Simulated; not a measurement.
# Calculated records

## Simulated STM of Co monolayer on Hf(0001), started antiferromagnetic

The cell holds 10 atoms: 8 Hf and 2 Co. Its edges and angles: a = 6.400 Å, b = 3.200 Å, c = 26.700 Å, α = 90.0°, β = 90.0°, γ = 60.0°. Vacuum lies along c.

```
method                                                              : plane-wave DFT, PBE, built-in PAW; Tersoff-Hamann images (and 1 further level or step)
program                                                             : unnamed code
settings of one run                                                 : cutoff 420 eV, 12×24×1 k-mesh, Fermi-Dirac occupations, smearing width 0.05 eV, collinear spin, surface Co monolayer on Hf(0001), started antiferromagnetic, biases (-0.3, -1, -2, 0.3, 1, 2) V, heights (3, 5) Å, PAW set soft 2, starting moments 0 0 0 0 0 0 0 0 3 -3 μB
cost                                                                : 4 runs, 1.7 h in all on 4 threads of Arm Neoverse V2, shared host (the runs of this entry)
notes                                                               : In doubt: warnings of the run leave room for a lower electronic state (in some of the runs), so energies may not be the lowest and differences between runs may mislead. The run is spin-polarised, with a total moment of 0.00 μB a cell (absolute 2.18). The program’s warnings: slots ram shed and xc potential rough in thin density. The in-plane cell was held at the value typed in, not relaxed. Spin-orbit coupling is left out, which matters for the bands of elements this heavy. The program flags that a lower electronic or magnetic state may exist in some of these runs, so differences between them are in doubt.
work function                                                       : 4.05 eV
filled states, sample bias -0.3 V, setpoint the mean density at 3 Å : corrugation 0.11 Å, highest over Co
filled states, sample bias -0.3 V, setpoint the mean density at 5 Å : corrugation 0.0092 Å, too flat to name a site
filled states, sample bias -1 V, setpoint the mean density at 3 Å   : corrugation 0.051 Å, highest over Co
filled states, sample bias -1 V, setpoint the mean density at 5 Å   : corrugation 0.0042 Å, too flat to name a site
filled states, sample bias -2 V, setpoint the mean density at 3 Å   : corrugation 0.025 Å, highest over Co
filled states, sample bias -2 V, setpoint the mean density at 5 Å   : corrugation 0.0056 Å, too flat to name a site
empty states, sample bias +0.3 V, setpoint the mean density at 3 Å  : corrugation 0.14 Å, highest over Co
empty states, sample bias +0.3 V, setpoint the mean density at 5 Å  : corrugation 0.019 Å, highest over Co
empty states, sample bias +1 V, setpoint the mean density at 3 Å    : corrugation 0.13 Å, highest over Co
empty states, sample bias +1 V, setpoint the mean density at 5 Å    : corrugation 0.012 Å, highest over Co
empty states, sample bias +2 V, setpoint the mean density at 3 Å    : corrugation 0.079 Å, highest over Co
empty states, sample bias +2 V, setpoint the mean density at 5 Å    : corrugation 0.0054 Å, too flat to name a site
```

The bright spots lie over Co in the filled states and over Co in the empty states, with corrugations from 0.0042 to 0.14 Å. Between 3 and 5 Å the density falls as exp(−2κz) with κ from 0.93 to 1.16 Å⁻¹, so the current drops by a factor of 6.4 to 10 per ångström.

[Logs are printed without paths, hosts, clocks, repeated set-up lines and the standing remarks that a program may print on its own settings, such as how far it seeks lower states.]

[Hosts, paths, dates, database ids (printed as entryN), source tags and the programs' standing remarks are cut or masked in the printed files.]
